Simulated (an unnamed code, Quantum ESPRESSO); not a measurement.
# Ballistic transmission: BN in line between two Nb chains, part 3 of 4

Aim: the zero-bias transmission with pwcond for this junction: BN in line between two Nb chains.

Quantum ESPRESSO 7.5; plane-wave DFT, PBEsol, GBRV ultrasoft pseudopotentials; cross-check by the unnamed code with PAW datasets.

So far. Step 3 (The open system): The run is unpolarised; a magnetic state was not tried, may lie lower and would change T. Step 3 (The open system): At no point does T exceed the number of channels. That doesn't clear the run: at some energies its lead has fewer channels than the second code's.

### Step 4. Transmission with pwcond.x, with epsproj = 0.001

Level of this step: transmission by pwcond, lead and junction from one cell; plane-wave DFT, PBEsol, GBRV ultrasoft pseudopotentials (Quantum ESPRESSO).

A sensitivity test on the input.

cond.w.in reads:

```
&inputcond
  outdir = './out'
  prefixt = 'scf'
  tran_file = 'cond.w.dat'
  bdl = 0.6266666667
  bds = 4.7261066667
  ikind = 1
  ewind = 4.0
  epsproj = 0.001
  nz1 = 7
  energy0 = 2.0
  denergy = -0.1
/
1
  0.00000000 0.00000000 1.00000000
41
```

Run with:

```bash
$ OMP_NUM_THREADS=1 mpirun -n 4 pwcond.x -in cond.w.in > cond.w.out
```

What it wrote:

```text
[banner, memory and clock lines left out]
Program PWCOND v.7.5 starts
[citation notice left out]

[...]
./out/scf.save/

[...]
negative rho (up, down):  1.005E-02 0.000E+00
     Reading collected, re-writing distributed wavefunctions

===== INPUT FILE containing all the regions =====

     GEOMETRY:

     lattice parameter (alat)  =      14.1729  a.u.
     the volume                =   13455.0065 (a.u.)^3
     the cross section         =     200.8724 (a.u.)^2
     l of the unit cell        =       4.7261 (alat)
     number of atoms/cell      =           16
     number of atomic types    =            3

     crystal axes: (cart. coord. in units of alat)
               a(1) = (  1.0000  0.0000  0.0000 )
               a(2) = (  0.0000  1.0000  0.0000 )
               a(3) = (  0.0000  0.0000  4.7261 )

   Cartesian axes

     site n.     atom                  positions (alat units)
          1        Nb     tau(  1)=(  0.5000  0.5000  4.7261  )
          2        Nb     tau(  2)=(  0.5000  0.5000  0.3133  )
          3        Nb     tau(  3)=(  0.5000  0.5000  0.6267  )
          4        Nb     tau(  4)=(  0.5000  0.5000  0.9400  )
          5        Nb     tau(  5)=(  0.5000  0.5000  1.2533  )
          6        Nb     tau(  6)=(  0.5000  0.5000  1.5667  )
          7        Nb     tau(  7)=(  0.5000  0.5000  1.8800  )
          8        B      tau(  8)=(  0.5000  0.5000  2.1347  )
          9        N      tau(  9)=(  0.5000  0.5000  2.3054  )
         10        Nb     tau( 10)=(  0.5000  0.5000  2.5328  )
         11        Nb     tau( 11)=(  0.5000  0.5000  2.8461  )
         12        Nb     tau( 12)=(  0.5000  0.5000  3.1594  )
         13        Nb     tau( 13)=(  0.5000  0.5000  3.4728  )
         14        Nb     tau( 14)=(  0.5000  0.5000  3.7861  )
         15        Nb     tau( 15)=(  0.5000  0.5000  4.0994  )
         16        Nb     tau( 16)=(  0.5000  0.5000  4.4128  )

     nr1s                      =           54
     nr2s                      =           54
     nr3s                      =          250
     nr1sx                     =           54
     nr2sx                     =           54
     nr3sx                     =          250
     nr1                       =           60
     nr2                       =           60
     nr3                       =          288
     nr1x                      =           60
     nr2x                      =           60
     nr3x                      =          288

 _______________________________
  Radii of nonlocal spheres:

     type       ibeta     ang. mom.          radius (alat units)
       Nb         1         0                    0.1562
       Nb         2         0                    0.1562
       Nb         3         1                    0.1562
       Nb         4         1                    0.1562
       Nb         5         2                    0.1562
       Nb         6         2                    0.1562
       B          1         0                    0.0882
       B          2         0                    0.0882
       B          3         1                    0.0882
       B          4         1                    0.0882
       N          1         0                    0.0853
       N          2         0                    0.0853
       N          3         1                    0.0853
       N          4         1                    0.0853
----- General information -----

--- T calc. with identical leads (ikind=1) ---

     nrx                       =           54
     nry                       =           54
     nz1                       =            7

     energy0               =         2.0E+00
     denergy               =        -1.0E-01
     nenergy               =         41
     ecut2d                =         3.4E+01
     ewind                 =         4.0E+00
     epsproj               =         1.0E-03

     number of k_|| points=    1
                       cryst. coord.
        k(    1) = (   0.0000000   0.0000000), wk =   1.0000000
----- Information about left/right lead -----

     nocros                   =           18
     noins                    =           18
     norb                     =           54
     norbf                    =          250
     nrz                      =           33

      iorb      type   ibeta   ang. mom.   m       position (alat)
        1        1       1        0        1   taunew(   1)=(  0.5000  0.5000  0.0000)
        2        1       2        0        1   taunew(   2)=(  0.5000  0.5000  0.0000)
[...]
54        1       6        2        5   taunew(  54)=(  0.5000  0.5000  0.6267)
    k slab    z(k)  z(k+1)     crossing(iorb=1,norb)
    1   0.0000 0.0190 0.0190   111111111111111111000000000000000000000000000000000000
    2   0.0190 0.0380 0.0190   111111111111111111000000000000000000000000000000000000
[...]
33   0.6077 0.6267 0.0190   000000000000000000000000000000000000111111111111111111
----- Information about scattering region -----

     noins                    =          214
     norb                     =          250
     norbf                    =          250
     nrz                      =          217

      iorb      type   ibeta   ang. mom.   m       position (alat)
        1        1       1        0        1   taunew(   1)=(  0.5000  0.5000 -0.0000)
        2        1       2        0        1   taunew(   2)=(  0.5000  0.5000 -0.0000)
[...]
250        1       6        2        5   taunew( 250)=(  0.5000  0.5000  4.0994)
 ngper, shell number =          545          70
 ngper, n2d =          545         103
---  E-Ef =    2.0000000  k =    0.0000000   0.0000000
---  ie =          1  ik =          1
 Nchannels of the left tip =            6
 Right moving states:
   k1(2pi/a)   k2(2pi/a)   E-Ef (eV)
  -0.0123401  -0.0000005   2.0000000
  -0.0515955   0.0000003   2.0000000
  -0.1252560  -0.0000026   2.0000000
  -0.1252560  -0.0000026   2.0000000
  -0.2271120  -0.0000001   2.0000000
  -0.4922140   0.0000008   2.0000000
 Left moving states:
   k1(2pi/a)   k2(2pi/a)   E-Ef (eV)
   0.0123401  -0.0000005   2.0000000
   0.0515955   0.0000003   2.0000000
   0.1252560  -0.0000026   2.0000000
   0.1252560  -0.0000026   2.0000000
   0.2271120  -0.0000001   2.0000000
   0.4922140   0.0000008   2.0000000

 to transmit
 Band j to band i transmissions and reflections:
    j         i     |T_ij|^2    |R_ij|^2

    1 -->     1     0.00001     0.99999
    1 -->     2     0.00000     0.00000
    1 -->     3     0.00000     0.00000
    1 -->     4     0.00000     0.00000
    1 -->     5     0.00000     0.00000
    1 -->     6     0.00000     0.00000
[...]
4 -->     5     0.00000     0.00000
    4 -->     6     0.00000     0.00000
   Total T_j, R_j =    0.79271  0.20729

    5 -->     1     0.00000     0.00000
    5 -->     2     0.00000     0.00000
    5 -->     3     0.00000     0.00000
    5 -->     4     0.00000     0.00000
    5 -->     5     0.01806     0.59168
    5 -->     6     0.08032     0.30995
   Total T_j, R_j =    0.09838  0.90162

    6 -->     1     0.00000     0.00000
    6 -->     2     0.00000     0.00000
    6 -->     3     0.00000     0.00000
    6 -->     4     0.00000     0.00000
    6 -->     5     0.00007     0.30995
    6 -->     6     0.10436     0.58563
   Total T_j, R_j =    0.10443  0.89557

E-Ef(ev), T(x2 spins) =    1.9000000   3.5790384
---  E-Ef =    1.8000000  k =    0.0000000   0.0000000
---  ie =          3  ik =          1
 Nchannels of the left tip =            6
 Right moving states:
   k1(2pi/a)   k2(2pi/a)   E-Ef (eV)
  -0.1655752  -0.0000005   1.8000000
  -0.1717954   0.0000003   1.8000000
  -0.2126542  -0.0000018   1.8000000
  -0.2126542  -0.0000018   1.8000000
  -0.2536612  -0.0000001   1.8000000
   0.4957765   0.0000008   1.8000000
 Left moving states:
   k1(2pi/a)   k2(2pi/a)   E-Ef (eV)
   0.1655752  -0.0000005   1.8000000
   0.1717954   0.0000003   1.8000000
   0.2126542  -0.0000018   1.8000000
   0.2126542  -0.0000018   1.8000000
   0.2536612  -0.0000001   1.8000000
  -0.4957765   0.0000008   1.8000000

 to transmit
 Band j to band i transmissions and reflections:
    j         i     |T_ij|^2    |R_ij|^2

    1 -->     1     0.00071     0.99929
    1 -->     2     0.00000     0.00000
    1 -->     3     0.00000     0.00000
    1 -->     4     0.00000     0.00000
    1 -->     5     0.00000     0.00000
    1 -->     6     0.00000     0.00000
   Total T_j, R_j =    0.00071  0.99929

    2 -->     1     0.00000     0.00000
    2 -->     2     0.00109     0.99891
    2 -->     3     0.00000     0.00000
    2 -->     4     0.00000     0.00000
    2 -->     5     0.00000     0.00000
    2 -->     6     0.00000     0.00000
   Total T_j, R_j =    0.00109  0.99891

    3 -->     1     0.00000     0.00000
    3 -->     2     0.00000     0.00000
    3 -->     3     0.82258     0.17721
    3 -->     4     0.00000     0.00021
    3 -->     5     0.00000     0.00000
    3 -->     6     0.00000     0.00000
   Total T_j, R_j =    0.82258  0.17742

    4 -->     1     0.00000     0.00000
    4 -->     2     0.00000     0.00000
    4 -->     3     0.00000     0.00021
    4 -->     4     0.82258     0.17721
    4 -->     5     0.00000     0.00000
    4 -->     6     0.00000     0.00000
   Total T_j, R_j =    0.82258  0.17742

    5 -->     1     0.00000     0.00000
    5 -->     2     0.00000     0.00000
    5 -->     3     0.00000     0.00000
    5 -->     4     0.00000     0.00000
    5 -->     5     0.01780     0.72756
    5 -->     6     0.00540     0.24924
   Total T_j, R_j =    0.02321  0.97679

    6 -->     1     0.00000     0.00000
    6 -->     2     0.00000     0.00000
    6 -->     3     0.00000     0.00000
    6 -->     4     0.00000     0.00000
    6 -->     5     0.00097     0.24924
    6 -->     6     0.02548     0.72431
   Total T_j, R_j =    0.02645  0.97355

E-Ef(ev), T(x2 spins) =    1.8000000   3.3932284
[... further energies and points left out ...]
---  E-Ef =   -1.8000000  k =    0.0000000   0.0000000
---  ie =         39  ik =          1
 Nchannels of the left tip =            3
 Right moving states:
   k1(2pi/a)   k2(2pi/a)   E-Ef (eV)
   0.2405818   0.0000006  -1.8000000
   0.2593756  -0.0000008  -1.8000000
   0.2593756  -0.0000008  -1.8000000
 Left moving states:
   k1(2pi/a)   k2(2pi/a)   E-Ef (eV)
  -0.2405818   0.0000006  -1.8000000
  -0.2593756  -0.0000008  -1.8000000
  -0.2593756  -0.0000008  -1.8000000

 to transmit
 Band j to band i transmissions and reflections:
    j         i     |T_ij|^2    |R_ij|^2

    1 -->     1     0.03921     0.96079
    1 -->     2     0.00000     0.00000
    1 -->     3     0.00000     0.00000
   Total T_j, R_j =    0.03921  0.96079

    2 -->     1     0.00000     0.00000
    2 -->     2     0.36848     0.32684
    2 -->     3     0.00000     0.30468
   Total T_j, R_j =    0.36848  0.63152

    3 -->     1     0.00000     0.00000
    3 -->     2     0.00000     0.30468
    3 -->     3     0.36848     0.32684
   Total T_j, R_j =    0.36848  0.63152

E-Ef(ev), T(x2 spins) =   -1.8000000   1.5523371
---  E-Ef =   -1.9000000  k =    0.0000000   0.0000000
---  ie =         40  ik =          1
 Nchannels of the left tip =            3
 Right moving states:
   k1(2pi/a)   k2(2pi/a)   E-Ef (eV)
   0.2310494   0.0000006  -1.9000000
   0.2392655  -0.0000008  -1.9000000
   0.2392655  -0.0000008  -1.9000000
 Left moving states:
   k1(2pi/a)   k2(2pi/a)   E-Ef (eV)
  -0.2310494   0.0000006  -1.9000000
  -0.2392655  -0.0000008  -1.9000000
  -0.2392655  -0.0000008  -1.9000000

 to transmit
 Band j to band i transmissions and reflections:
    j         i     |T_ij|^2    |R_ij|^2

    1 -->     1     0.03787     0.96213
    1 -->     2     0.00000     0.00000
    1 -->     3     0.00000     0.00000
   Total T_j, R_j =    0.03787  0.96213

    2 -->     1     0.00000     0.00000
    2 -->     2     0.32340     0.40293
    2 -->     3     0.00000     0.27366
   Total T_j, R_j =    0.32340  0.67660

    3 -->     1     0.00000     0.00000
    3 -->     2     0.00000     0.27366
    3 -->     3     0.32340     0.40293
   Total T_j, R_j =    0.32340  0.67660

E-Ef(ev), T(x2 spins) =   -1.9000000   1.3693444
---  E-Ef =   -2.0000000  k =    0.0000000   0.0000000
---  ie =         41  ik =          1
 Nchannels of the left tip =            3
 Right moving states:
   k1(2pi/a)   k2(2pi/a)   E-Ef (eV)
   0.2174922  -0.0000008  -2.0000000
   0.2174922  -0.0000008  -2.0000000
   0.2211774   0.0000006  -2.0000000
 Left moving states:
   k1(2pi/a)   k2(2pi/a)   E-Ef (eV)
  -0.2174922  -0.0000008  -2.0000000
  -0.2174922  -0.0000008  -2.0000000
  -0.2211774   0.0000006  -2.0000000

 to transmit
 Band j to band i transmissions and reflections:
    j         i     |T_ij|^2    |R_ij|^2

    1 -->     1     0.27307     0.49065
    1 -->     2     0.00000     0.23628
    1 -->     3     0.00000     0.00000
   Total T_j, R_j =    0.27307  0.72693

    2 -->     1     0.00000     0.23628
    2 -->     2     0.27307     0.49065
    2 -->     3     0.00000     0.00000
   Total T_j, R_j =    0.27307  0.72693

    3 -->     1     0.00000     0.00000
    3 -->     2     0.00000     0.00000
    3 -->     3     0.03653     0.96347
   Total T_j, R_j =    0.03653  0.96347

E-Ef(ev), T(x2 spins) =   -2.0000000   1.1653541
   T_tot     2.00000      0.27062E+01
   T_tot     1.90000      0.35790E+01
   T_tot     1.80000      0.33932E+01
   T_tot     1.70000      0.34228E+01
   T_tot     1.60000      0.34036E+01
   T_tot     1.50000      0.33711E+01
   T_tot     1.40000      0.33357E+01
   T_tot     1.30000      0.33009E+01
   T_tot     1.20000      0.32679E+01
   T_tot     1.10000      0.32363E+01
   T_tot     1.00000      0.32060E+01
   T_tot     0.90000      0.31765E+01
   T_tot     0.80000      0.31483E+01
   T_tot     0.70000      0.31186E+01
   T_tot     0.60000      0.29597E+01
   T_tot     0.50000      0.30701E+01
   T_tot     0.40000      0.30490E+01
   T_tot     0.30000      0.30284E+01
   T_tot     0.20000      0.30091E+01
   T_tot     0.10000      0.31200E+01
   T_tot    -0.00000      0.29884E+01
   T_tot    -0.10000      0.29904E+01
   T_tot    -0.20000      0.24565E+01
   T_tot    -0.30000      0.26246E+01
   T_tot    -0.40000      0.25933E+01
   T_tot    -0.50000      0.25371E+01
   T_tot    -0.60000      0.24758E+01
   T_tot    -0.70000      0.24173E+01
   T_tot    -0.80000      0.23658E+01
   T_tot    -0.90000      0.23223E+01
   T_tot    -1.00000      0.22850E+01
   T_tot    -1.10000      0.22491E+01
   T_tot    -1.20000      0.22075E+01
   T_tot    -1.30000      0.21523E+01
   T_tot    -1.40000      0.20750E+01
   T_tot    -1.50000      0.19747E+01
   T_tot    -1.60000      0.18554E+01
   T_tot    -1.70000      0.17143E+01
   T_tot    -1.80000      0.15523E+01
   T_tot    -1.90000      0.13693E+01
   T_tot    -2.00000      0.11654E+01

[...]
```

The changed values were drawn from a wide range, not chosen for quality; the comparison shows what they did here together.

Beside the run it was changed from:

```csv
quantity,this run,unchanged run,difference
"transmission at the Fermi level, one spin",1.494,1.493,0.0010
"lead channels at the Fermi level, one spin",6,6,0
```

Over all energies T moves by up to 0.074, at -0.2 eV.

The physical values in this table move by up to 0.069 %.

[end of part 3 of 4]

[Logs are printed without paths, hosts, clocks, repeated set-up lines and the standing remarks that a program may print on its own settings, such as how far it seeks lower states.]

[Hosts, paths, dates, database ids (printed as entryN), source tags and the programs' standing remarks are cut or masked in the printed files.]

[Maps of the electrostatic potential energy from the unnamed code leave out the sawtooth potential of an applied field or a dipole correction, so their vacuum need not be flat; planar profiles and work functions include it.]
